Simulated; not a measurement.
**Magnetic state of 1 ML Co on Nb(110), 3 substrate layers from several starts**

Aim: find out whether 1 ML Co on Nb(110), 3 substrate layers carries moments, and which collinear order costs least.

Program: an electronic-structure code. Level of theory: PBE; plane-wave spin-polarised DFT, collinear, PAW, self-consistent single point; PAW set soft_1. Results are calculated unless marked as measured.

### 1. Set-up

The cell holds 4 atoms: 3 Nb and 1 Co. Its edges and angles: a = 2.882 Å, b = 2.882 Å, c = 20.821 Å, α = 90.0°, β = 90.0°, γ = 109.5°. pseudomorphic film on a typed substrate lattice, hard-sphere layer spacings, unrelaxed, 14 A of vacuum. Vacuum lies along c.

### 2. Order 1, typed as ferro +

A self-consistent run from these starting moments shows which magnetic state they lead to.

All moments start parallel, the simplest order.

Contents of input.yaml:

```yaml
crystal:
  lattice:
    - [1.66395, -2.353181, 0.0]
    - [1.66395, 2.353181, 0.0]
    - [0.0, 0.0, 20.821279]
  atoms:
    - { symbol: Nb, position: [0.0, 0.0, 0.336195] }
    - { symbol: Nb, position: [0.5, 0.5, 0.449213] }
    - { symbol: Nb, position: [0.0, 0.0, 0.562231] }
    - { symbol: Co, position: [0.5, 0.5, 0.663805], spin: 2.0 }
magnetization:
  spin_polarized: true
kpoints:
  mp_grid: { grid: [16, 16, 1] }
hamiltonian:
  xc: pbe
  pseudopotentials: { kind: paw, paw: { folder: soft_1 } }
scf:
  occupations: { method: fermi_dirac, width: 0.15 }
  lower_state_search: "off"
checkpoint:
  write: ground.run
  compress: false
  write_wavefunctions: false
  write_every: 100000
output:
  write_density: true
  write_potential: true
  elf: true
  volumetric_format: npy
```

Run with:

```console
$ dft run input.yaml --threads 4 --pin off --max-ram 8192MiB --backend cpu --events-out ev --progress --plain --runs-dir out
```

Numbers of over 12 decimals in the logs are rounded to 6 here.

Log:

```text
band count auto-derived: 36 (N_el = 56.0; filled up to band 28; 35 by the electrons, moments and atoms)
Engine: dft, x86_64-unknown-linux-gnu
Pseudopotentials: kind: paw
Pseudopotential: Nb, paw, valence charge 13, recommended cutoff 420 eV (normal), soft_1/Nb.paw
Pseudopotential: Co, paw, valence charge 17, recommended cutoff 420 eV (normal), soft_1/Co.paw
Functional definition: PBE
  parameter kappa = 0.804
  parameter beta = 0.066725
  exchange = pbe_x(kappa = kappa, mu = beta*pi^2/3)
  correlation = pbe_c(beta = beta)
Crystal: 4 atoms, lattice volume = 163.055 Å³
Basis set: ecut = 420 eV, 3191 PW (Γ)
Bands: 36, of which v1, the nominal top of the filled ones, is band 28 counted from 1 (27 counted from 0)
Symmetry: 4 space group operations
Space group: Cmm2 (ITA 35), of the structure as read, at distance tolerance 5.5e-5 Å
Magnetic group: BNS 35.165 (UNI 263), of the structure as read, at distance tolerance 5.5e-5 Å
k-points: 73 of 256
Non-local potential: Nb, projectors of the file, l = 0: 3, l = 1: 2, l = 2: 2, l = 3: 1
Non-local potential: Co, projectors of the file, l = 0: 3, l = 1: 2, l = 2: 3, l = 3: 1
PAW form: soft (Blöchl's): semilocal exchange-correlation on the pseudo side does not see the compensation charge
PAW one-centre angular grid: Nb, 590 points (default); XC on 64 Gauss nodes
PAW one-centre angular grid: Co, 590 points (default); XC on 64 Gauss nodes
Initial density: superposition of atomic densities (neutral atoms: chi_scale 0, normalization atom)
Starting moments: Σ|m| = 2 μB on 1 of 4 sites
Initial wavefunctions: pseudopotential atomic-orbital guess
Functional: x = pbe(κ = 0.804, μ = 0.219515), c = pbe(β = 0.066725)
SCF iter   1: F=—  HF=-18785.477329 eV  |F-HF|=—  |Δ(HF+E_count)|=         —  Δρ=1.30e-1 (↑3.74e-2 ↓1.30e-1)  dr2=1.29e2  dr2_m=4.17e0  M=0.322 μB ∫|m|=0.480 μB  β_m=0.30  ethr=3.10e-3  ⟨swp⟩=7.4  Hψ=23150  notcnv=0
preconditioner: auto → LDOS  [metal: Δε(μ)=0.007 eV  Ē_g=4.564 eV  σ=0.150 eV  W_gap=0.01  n_scr=14 (ndim 8)  ℏωp=14.2 eV  f_vac=0.486  D(μ)=3.80/eV (n_scr^D=12)]
spin=Collinear: LDOS preconditioning applied to the charge; magnetization (m = ρ↑ − ρ↓) channel mixes plain (no charge-response kernel on spin).
SCF iter   2: F=—  HF=-18781.682435 eV  |F-HF|=—  |Δ(HF+E_count)|=    3.79e0  Δρ=3.02e-2 (↑1.90e-2 ↓3.02e-2)  dr2=1.80e1  dr2_m=1.75e-1  M=0.985 μB ∫|m|=1.208 μB  β_m=0.30  ethr=3.10e-3  ⟨swp⟩=3.1  Hψ=12305  notcnv=0
SCF iter   3: F=—  HF=-18780.856825 eV  |F-HF|=—  |Δ(HF+E_count)|=   8.26e-1  Δρ=1.67e-2 (↑1.02e-2 ↓1.67e-2)  dr2=1.00e0  dr2_m=1.06e-1  M=1.381 μB ∫|m|=1.635 μB  β_m=1.00  ethr=3.10e-3  ⟨swp⟩=2.5  Hψ=8712  notcnv=0
SCF iter   4: F=—  HF=-18780.788640 eV  |F-HF|=—  |Δ(HF+E_count)|=   6.82e-2  Δρ=7.50e-3 (↑7.50e-3 ↓7.33e-3)  dr2=3.66e-1  dr2_m=8.19e-4  M=1.324 μB ∫|m|=1.682 μB  β_m=0.30  ethr=1.79e-3  ⟨swp⟩=2.1  Hψ=7103  notcnv=0
SCF iter   5: F=—  HF=-18780.797672 eV  |F-HF|=—  |Δ(HF+E_count)|=   9.03e-3  Δρ=1.36e-2 (↑2.79e-3 ↓1.36e-2)  dr2=1.09e0  dr2_m=7.81e-2  M=1.502 μB ∫|m|=1.883 μB  β_m=1.00  ethr=6.54e-4  ⟨swp⟩=2.2  Hψ=8683  notcnv=0
SCF iter   6: F=—  HF=-18780.778213 eV  |F-HF|=—  |Δ(HF+E_count)|=   1.95e-2  Δρ=2.13e-3 (↑2.13e-3 ↓1.63e-3)  dr2=3.28e-2  dr2_m=2.84e-3  M=1.438 μB ∫|m|=1.863 μB  β_m=0.30  ethr=6.54e-4  ⟨swp⟩=1.0  Hψ=5413  notcnv=0
SCF iter   7: F=—  HF=-18780.805709 eV  |F-HF|=—  |Δ(HF+E_count)|=   2.75e-2  Δρ=1.65e-3 (↑1.39e-3 ↓1.65e-3)  dr2=3.53e-2  dr2_m=2.43e-4  M=1.458 μB ∫|m|=1.894 μB  β_m=1.00  ethr=5.85e-5  ⟨swp⟩=2.0  Hψ=7071  notcnv=0
SCF iter   8: F=—  HF=-18780.818801 eV  |F-HF|=—  |Δ(HF+E_count)|=   1.31e-2  Δρ=3.92e-4 (↑3.04e-4 ↓3.92e-4)  dr2=1.03e-3  dr2_m=4.70e-5  M=1.444 μB ∫|m|=1.898 μB  β_m=0.30  ethr=5.85e-5  ⟨swp⟩=1.0  Hψ=5285  notcnv=0
SCF iter   9: F=—  HF=-18780.826509 eV  |F-HF|=—  |Δ(HF+E_count)|=   7.71e-3  Δρ=7.37e-4 (↑2.90e-4 ↓7.37e-4)  dr2=1.28e-3  dr2_m=3.75e-4  M=1.453 μB ∫|m|=1.913 μB  β_m=1.00  ethr=1.84e-6  ⟨swp⟩=2.0  Hψ=9950  notcnv=0
SCF iter  10: F=—  HF=-18780.829790 eV  |F-HF|=—  |Δ(HF+E_count)|=   3.28e-3  Δρ=1.20e-3 (↑1.82e-4 ↓1.20e-3)  dr2=6.37e-3  dr2_m=6.73e-4  M=1.464 μB ∫|m|=1.934 μB  β_m=1.00  ethr=1.84e-6  ⟨swp⟩=1.9  Hψ=6068  notcnv=0
[...]
spin-set hold released at iteration 16 (site moments' squared step at or under half its running peak, from the soft ceiling on): the magnetisation degrees of freedom join the quasi-Newton model from the next iteration; the mixer history was flushed
[...]
SCF iter  18: F=—  HF=-18780.835167 eV  |F-HF|=—  |Δ(HF+E_count)|=   1.16e-3  Δρ=1.36e-3 (↑1.36e-3 ↓2.91e-4)  dr2=5.39e-3  dr2_m=5.21e-4  M=1.514 μB ∫|m|=2.022 μB  β_m=0.67  ethr=1.84e-6  ⟨swp⟩=2.0  Hψ=9740  notcnv=0
SCF iter  19: F=—  HF=-18780.836168 eV  |F-HF|=—  |Δ(HF+E_count)|=   1.00e-3  Δρ=2.68e-3 (↑2.49e-4 ↓2.68e-3)  dr2=1.49e-2  dr2_m=2.79e-3  M=1.480 μB ∫|m|=1.985 μB  β_m=0.31  ethr=1.84e-6  ⟨swp⟩=2.0  Hψ=9861  notcnv=0  recentre
SCF iter  20: F=—  HF=-18780.835711 eV  |F-HF|=—  |Δ(HF+E_count)|=   4.57e-4  Δρ=6.93e-4 (↑6.93e-4 ↓2.29e-4)  dr2=3.92e-4  dr2_m=2.60e-4  M=1.499 μB ∫|m|=2.004 μB  β_m=0.61  ethr=1.84e-6  ⟨swp⟩=2.0  Hψ=9594  notcnv=0
SCF iter  21: F=—  HF=-18780.836210 eV  |F-HF|=—  |Δ(HF+E_count)|=   4.99e-4  Δρ=9.59e-5 (↑6.59e-5 ↓9.59e-5)  dr2=1.48e-5  dr2_m=9.43e-6  M=1.487 μB ∫|m|=1.986 μB  β_m=0.59  ethr=7.00e-7  ⟨swp⟩=2.3  Hψ=8377  notcnv=0
SCF iter  22: F=—  HF=-18780.836218 eV  |F-HF|=—  |Δ(HF+E_count)|=   8.11e-6  Δρ=2.78e-5 (↑6.14e-6 ↓2.78e-5)  dr2=3.03e-6  dr2_m=3.82e-7  M=1.487 μB ∫|m|=1.985 μB  β_m=0.79  ethr=2.65e-8  ⟨swp⟩=2.0  Hψ=7484  notcnv=0
SCF iter  23: F=—  HF=-18780.836219 eV  |F-HF|=—  |Δ(HF+E_count)|=   3.69e-7  Δρ=8.63e-6 (↑3.21e-6 ↓8.63e-6)  dr2=2.34e-7  dr2_m=2.25e-8  M=1.487 μB ∫|m|=1.985 μB  β_m=0.89  ethr=5.41e-9  ⟨swp⟩=1.4  Hψ=5424  notcnv=0
SCF iter  24: F=—  HF=-18780.836219 eV  |F-HF|=—  |Δ(HF+E_count)|=   7.33e-8  Δρ=7.39e-6 (↑3.00e-6 ↓7.39e-6)  dr2=4.13e-7  dr2_m=8.68e-9  M=1.487 μB ∫|m|=1.985 μB  β_m=0.89  ethr=1.79e-10  ⟨swp⟩=5.2  Hψ=16272  notcnv=0
iter 25 met the thresholds in force, and the SCF goes on: an eigenvalue changes by 2.78 meV, over its tolerance of 0.50 meV (output.eigenvalues, Limitations)
SCF iter  25: F=-18780.836219 eV  HF=-18780.836219 eV  |F-HF|=9.01e-8  |Δ(HF+E_count)|=   1.59e-9  Δρ=4.35e-6 (↑2.04e-6 ↓4.35e-6)  dr2=9.48e-8  dr2_m=2.26e-9  M=1.487 μB ∫|m|=1.985 μB  β_m=0.83  ethr=1.79e-10  ⟨swp⟩=1.0  Hψ=11136  notcnv=0
SCF iter  26: F=-18780.836219 eV  HF=-18780.836219 eV  |F-HF|=2.15e-10  |Δ(HF+E_count)|=  8.00e-11  Δρ=3.95e-7 (↑2.00e-7 ↓3.95e-7)  dr2=7.83e-10  dr2_m=7.99e-11  M=1.487 μB ∫|m|=1.985 μB  ethr=1.69e-10  ⟨swp⟩=1.0  Hψ=11184  notcnv=0
SCF 1 converged in 26 iterations: F = -18780.836219 eV  dr2 = 7.83e-10
  greatest PAW one-centre occupation: 1.002 electrons in one spin orbital (limit 2), on the Co atom at site 3 (counted from 0), in its partial waves of l = 1
WARN: The output density's exchange-correlation potential varies sharply where the density is thin. Do not read a vacuum level from v_tot or v_xc, or from such a field of the output density. On a cell that repeats whose density bears no net charge and no dipole along the vacuum's axis use v_es (v_loc + v_h of the components); under efield.dipole_correction with no amplitude use v_es + v_field, which holds any externa [...]
SCF converged after 26 iterations
an eigenvalue changed by more than its tolerance at an iteration that met the thresholds in force, so the SCF went on 1 time: the last check found none over its tolerance
Magnetization: 1.4870 μB (28.7435 up, 27.2565 down)
Absolute magnetization: 1.9867 μB (∫|ρ↑−ρ↓|, with the PAW one-centre terms)
Spin contamination: 0.3444 ħ² per cell (⟨S²⟩ above its minimum at these occupations)
Per-site moments (μB) at R_I (Å): [(-0.00838534, 1.188843), (-0.00664881, 1.188843), (-0.054597, 1.110042), (1.688504, 1.110042)]
Free energy (F): -18780.836219 eV
Harris-Foulkes:  -18780.836219 eV  (|F-HF|=2.15e-10)
Internal energy: -18780.423444 eV  (E = F + TS)
E sigma→0 (E₀):  -18780.629831 eV
Entropy (-TS):   -0.412775 eV (-103.194 meV/atom)
Fermi energy:    4.787150 eV
--- Per-component energies (eV) ---
  E_band       = -1189.824706
  E_kinetic    = 1400.418512
  E_local      = -45342.148771  (includes V_loc(G=0)·N_el)
  E_nonlocal   = 724.099005
  E_hartree    = 21826.844782
  E_xc         = -582.659043
  E_vxc        = -711.443379  (∫ρ·V_xc dr)
  E_paw        = -10821.954136  (= ΣΔE_a)
  E_vpaw       = -914.440943  (= ΣTr[D̂ρ^β])
  E_aug_tail   = 0.000109  (compensation charges beyond the density's cutoff)
  E_ewald      = 14014.976098
  E_smearing   = -0.412775  (= −TS)
  E_closure    = -0.000000  (closes the sum)
  Σ components = -18780.836219   (vs F -18780.836219, Δ=0.00e0)
--- Band table (eV; the first three rows and the last of 146) ---
  k-point 0 ↑: bands = [... 24 lower, 3.1866, 3.3090, 3.8763, 4.3830, 4.6633, 4.9625, 5.4103, 5.7095, ... 4 higher]
  k-point 1 ↑: bands = [... 24 lower, 3.1571, 3.3443, 3.9007, 4.3514, 4.6758, 4.9450, 5.2967, 5.7718, ... 4 higher]
  k-point 2 ↑: bands = [... 24 lower, 3.1390, 3.4201, 3.9624, 4.2318, 4.6008, 4.8704, 5.2564, 5.5559, ... 4 higher]
  k-point 72 ↓: bands = [... 24 lower, 4.2007, 5.0180, 5.3902, 5.4640, 5.8876, 6.5995, 7.1193, 7.1228, ... 4 higher]
```

The job ended after 27 s (4 threads of AMD EPYC 9R14 (Zen 4), shared host; peak memory 1.1 GiB; 1.7 min of CPU time).

The column dr2 measures how far the density is from self-consistency, as an energy; F and HF (Harris–Foulkes) agree once it is small.

Site moment by atom:

```csv
atom,site moment (μB)
Nb1,-0.01
Nb2,-0.01
Nb3,-0.05
Co4,1.69
```

The run ends ferromagnetic, with moments up to 1.69 μB.

Spin density in the ca plane at fractional y = 0.500, with atoms of Nb and Co within 0.2 Å of it.

Ten even steps from '0' (0.0 e/Å³) to '9' (4.1 e/Å³), each cell a mean:
```
00000000000000000000000000000000000000000000
00000000000000000000000000000000000000000000
00000000000000000000000013100000000000000000
00000000000000000000000059300000000000000000
00000000000000000000000036200000000000000000
00000000000000000000000000000000000000000000
00000000000000000000000000000000000000000000
00000000000000000000000000000000000000000000
```
Columns run along c (16.0 Å, from fractional 0.23 to 1.00 of the cell), rows up along a (2.9 Å). Atoms in or near the plane, at fractional coordinates: Nb at (0.45, 0.50), Co at (0.66, 0.50).

Valence density in the ca plane at fractional y = 0.500, with atoms of Nb and Co within 0.2 Å of it. It is the smooth field of the valence electrons, not physical close to the nuclei.

Ten steps, logarithmic in the rise over the least value, from '0' (0 e/Å³) to '9' (36 e/Å³), each cell a mean:
```
00000111111111111111100011000000000000000000
00000111111233211111111123210000000000000000
00000011112455421111011367520000000000000000
00000000112555531100011489730000000000000000
00000000112455421110011379720000000000000000
00000011111344311111111245310000000000000000
00000111111122111111100111100000000000000000
00000111101111111111100000000000000000000000
```
Columns run along c (16.0 Å, from fractional 0.23 to 1.00 of the cell), rows up along a (2.9 Å). Atoms in or near the plane, at fractional coordinates: Nb at (0.45, 0.50), Co at (0.66, 0.50).

ELF in the ca plane at fractional y = 0.500, with atoms of Nb and Co within 0.2 Å of it. It is the smooth field of the valence electrons, not physical close to the nuclei.

Ten even steps from '0' (0.00) to '9' (0.72), each cell a mean:
```
34444334554333346543344432332210000000000000
35554434542477424543344223221100000000000000
46665445533899843554453356421100000000000000
46776545535955963664453379631000000000000000
46776445534977953654453368521000000000000000
45665434532699634543344234321100000000000000
34554434553344335543344322222110000000000000
24444334565333467543334444433210000000000000
```
Columns run along c (16.0 Å, from fractional 0.23 to 1.00 of the cell), rows up along a (2.9 Å). Atoms in or near the plane, at fractional coordinates: Nb at (0.45, 0.50), Co at (0.66, 0.50).

### 3. Order 2, typed as antiferro q=(1/2,1/2,0) +−

Wavevectors q are in fractions of the reciprocal vectors of the first cell as typed.

Opposed moments come next; the k mesh has the same density, so that energies compare.

This order needs a doubled cell of 8 atoms.

input.yaml, the sections that differ from step 2:

```yaml
crystal:
  lattice:
    - [3.3279, -4.706362, 0.0]
    - [3.3279, 0.0, 0.0]
    - [0.0, 0.0, 20.821279]
  atoms:
    - { symbol: Nb, position: [0.0, 0.0, 0.336195] }
    - { symbol: Nb, position: [0.5, 0.0, 0.336195] }
    - { symbol: Nb, position: [0.0, 0.5, 0.449213] }
    - { symbol: Nb, position: [0.5, 0.5, 0.449213] }
    - { symbol: Nb, position: [0.0, 0.0, 0.562231] }
    - { symbol: Nb, position: [0.5, 0.0, 0.562231] }
    - { symbol: Co, position: [0.0, 0.5, 0.663805], spin: 2.0 }
    - { symbol: Co, position: [0.5, 0.5, 0.663805], spin: -2.0 }
kpoints:
  mp_grid: { grid: [8, 16, 1] }
# magnetization, hamiltonian, scf, checkpoint: as in step 2
# output: removed
```

Log:

```text
[...]
Crystal: 8 atoms, lattice volume = 326.109 Å³
Basis set: ecut = 420 eV, 6417 PW (Γ)
Bands: 72, of which v1, the nominal top of the filled ones, is band 56 counted from 1 (55 counted from 0)
[... 1 set-up line left out ...]
[...]
k-points: 41 of 128
[...]
Starting moments: Σ|m| = 4 μB on 2 of 8 sites
Starting magnetic order: antiferromagnet; a translation exchanges its spin sublattices: spin-degenerate at every k-point
[...]
SCF iter   1: F=—  HF=-37571.011040 eV  |F-HF|=—  |Δ(HF+E_count)|=         —  Δρ=9.49e-2 (↑9.49e-2 ↓9.49e-2)  dr2=2.59e2  dr2_m=8.03e0  M=0.000 μB ∫|m|=0.975 μB  β_m=0.30  ethr=3.10e-3  ⟨swp⟩=8.1  Hψ=13081  notcnv=0
[...]
SCF iter   7: F=—  HF=-37561.442565 eV  |F-HF|=—  |Δ(HF+E_count)|=   4.26e-2  Δρ=2.50e-3 (↑2.50e-3 ↓2.50e-3)  dr2=5.67e-2  dr2_m=1.19e-2  M=0.000 μB ∫|m|=3.640 μB  β_m=0.30  ethr=7.60e-4  ⟨swp⟩=1.1  Hψ=3131  notcnv=0
[...]
spin-set hold released at iteration 7 (site moments contracting): the magnetisation degrees of freedom join the quasi-Newton model from the next iteration; the mixer history was flushed
SCF iter   8: F=—  HF=-37561.461619 eV  |F-HF|=—  |Δ(HF+E_count)|=   1.91e-2  Δρ=1.58e-3 (↑1.58e-3 ↓1.58e-3)  dr2=3.22e-2  dr2_m=5.02e-3  M=0.000 μB ∫|m|=3.652 μB  β_m=0.64  ethr=5.06e-5  ⟨swp⟩=2.0  Hψ=4045  notcnv=0
[...]
SCF iter  20: F=-37561.489826 eV  HF=-37561.489826 eV  |F-HF|=7.31e-8  |Δ(HF+E_count)|=   2.24e-8  Δρ=2.51e-6 (↑2.51e-6 ↓2.51e-6)  dr2=9.07e-8  dr2_m=3.40e-9  M=0.000 μB ∫|m|=3.751 μB  ethr=8.93e-11  ⟨swp⟩=1.3  Hψ=6219  notcnv=0
SCF 1 converged in 20 iterations: F = -37561.489826 eV  dr2 = 9.07e-8
[...]
SCF converged after 20 iterations
Magnetization: 0.0000 μB (56.0000 up, 56.0000 down)
Absolute magnetization: 3.7536 μB (∫|ρ↑−ρ↓|, with the PAW one-centre terms)
[...]
Per-site moments (μB) at R_I (Å): [(0.022748, 1.188843), (-0.022748, 1.188843), (0.001021, 1.188843), (-0.001021, 1.188843), (-0.116438, 1.110042), (0.116438, 1.110042), (1.556326, 1.110042), (-1.556326, 1.110042)]
Free energy (F): -37561.489826 eV
[...]
Internal energy: -37560.565159 eV  (E = F + TS)
E sigma→0 (E₀):  -37561.027493 eV
Entropy (-TS):   -0.924667 eV (-115.583 meV/atom)
Fermi energy:    4.766781 eV
[...]
```

Elapsed: 18 s, on 4 threads; peak memory 1.5 GiB; 71 s of CPU time.

Site moment by atom:

```csv
atom,site moment (μB)
Nb1,0.02
Nb2,-0.02
Nb3,0.00
Nb4,0.00
Nb5,-0.12
Nb6,0.12
Co7,1.56
Co8,-1.56
```

The run ends antiferromagnetic, with moments up to 1.56 μB, 22.8 meV an atom above the first run in free energy.

### 4. Run 3 (antiferro q=(0,1/2,0) +−)

The density is converged from the given moments; the state reached depends on that start.

The cell is doubled to 8 atoms to hold this order.

This run holds the same structure in another cell (a 5.764 → 2.882 Å, b 3.328 → 5.764 Å, γ 54.7 → 109.5°).

input.yaml, the sections that differ from step 3:

```yaml
crystal:
  lattice:
    - [1.66395, -2.353181, 0.0]
    - [3.3279, 4.706362, 0.0]
    - [0.0, 0.0, 20.821279]
  atoms:
    - { symbol: Nb, position: [0.0, 0.0, 0.336195] }
    - { symbol: Nb, position: [0.0, 0.5, 0.336195] }
    - { symbol: Nb, position: [0.5, 0.25, 0.449213] }
    - { symbol: Nb, position: [0.5, 0.75, 0.449213] }
    - { symbol: Nb, position: [0.0, 0.0, 0.562231] }
    - { symbol: Nb, position: [0.0, 0.5, 0.562231] }
    - { symbol: Co, position: [0.5, 0.25, 0.663805], spin: 2.0 }
    - { symbol: Co, position: [0.5, 0.75, 0.663805], spin: -2.0 }
kpoints:
  mp_grid: { grid: [16, 8, 1] }
# magnetization, hamiltonian, scf, checkpoint: as in step 3
```

Log:

```text
[...]
Crystal: 8 atoms, lattice volume = 326.109 Å³
Basis set: ecut = 420 eV, 6369 PW (Γ)
Bands: 72, of which v1, the nominal top of the filled ones, is band 56 counted from 1 (55 counted from 0)
Symmetry: 2 space group operations
[...]
k-points: 66 of 128
[...]
Starting moments: Σ|m| = 4 μB on 2 of 8 sites
[...]
Free energy (F): -37561.542930 eV
[...]
Internal energy: -37560.662130 eV  (E = F + TS)
E sigma→0 (E₀):  -37561.102530 eV
Entropy (-TS):   -0.880800 eV (-110.100 meV/atom)
Fermi energy:    4.778784 eV
[...]
[key lines of the parts left out:]
SCF converged after 20 iterations
Magnetization: 0.0000 μB (56.0000 up, 56.0000 down)
```

Elapsed: 28 s, on 4 threads; peak memory 1.9 GiB.

Site moment by atom:

```csv
atom,site moment (μB)
Nb1,0.00
Nb2,0.00
Nb3,0.00
Nb4,0.00
Nb5,0.00
Nb6,0.00
Co7,1.63
Co8,-1.63
```

The run ends antiferromagnetic, with moments up to 1.63 μB, 16.2 meV an atom above the first run in free energy.

### 5. The states side by side

Lowest of the starts tried; no proof of the ground state. Ranking, by row:

```csv
typed order,final state,order kept,energy over the lowest (meV an atom),energy (meV a magnetic atom),largest moment (μB),net moment (μB a cell),atoms
ferro +,ferromagnetic,yes,0,0,1.688,1.487,4
"antiferro q=(0,1/2,0) +-",antiferromagnetic,yes,16.19,64.75,1.628,0,8
"antiferro q=(1/2,1/2,0) +-",antiferromagnetic,yes,22.83,91.31,1.556,0,8
```

### 6. Against a Heisenberg model

Couplings from a run on the lowest state (constrained moments), for some of the shells:

```csv
pair,distance (Å),mean J (meV),range within the shell (meV)
Co–Co,2.88,11.8,0
Co–Co,3.33,0.179,0
Co–Co,4.71,2.47,0
Co–Co,5.52,0.999,0
Co–Co,5.76,0.577,0
Co–Co,6.66,-0.0855,0
Co–Co,7.25,0.247,0
Co–Co,8.15,0.144,0
```

With E = −Σ J e·e over ordered pairs, summed pair by pair out to 9.41 Å, the orders cost (meV a magnetic atom):

```csv
typed order,self-consistent,from the couplings
ferro +,0.0,0.0
"antiferro q=(0,1/2,0) +-",64.8,63.6
"antiferro q=(1/2,1/2,0) +-",91.3,103.7
```

### 7. Outcome

| Quantity | Value |
| --- | --- |
| lowest state found | ferromagnetic (typed ferro +) |
| largest site moment in that state | 1.69 μB |
| net moment a cell in that state | 1.49 μB |
| next state | antiferromagnetic, 64.8 meV a magnetic atom higher |

In words: Of the runs that finished, the ferromagnetic state from the start «ferro +» lies lowest, with moments up to 1.69 μB, 65 meV a magnetic atom below the next, an antiferromagnetic state. The couplings rank the orders as the self-consistent runs do; the largest miss is 12.4 meV, on an order at 91.3 meV. These are free energies at a smearing of 0.15 eV.

To bear in mind: Only free energies at a smearing of 0.15 eV are compared; with states at the Fermi level the differences shift at zero width. Only the starts of this study were tried; further patterns, canted and longer-period orders are not in the ranking. The program's own search for lower states was off in the run that this rests on.

[Logs and program files are shortened in this print: banners, set-up blocks, solver, clock and traceback lines can be left out without a mark of their own.]

[Logs are printed without paths, hosts, clocks, repeated set-up lines and the standing remarks that a program may print on its own settings, such as how far it seeks lower states.]

[Hosts, paths, dates, database ids (printed as entryN), source tags and the programs' standing remarks are cut or masked in the printed files.]

[Where a cell is said to come from a database of computed structures, the database is the Materials Project.]
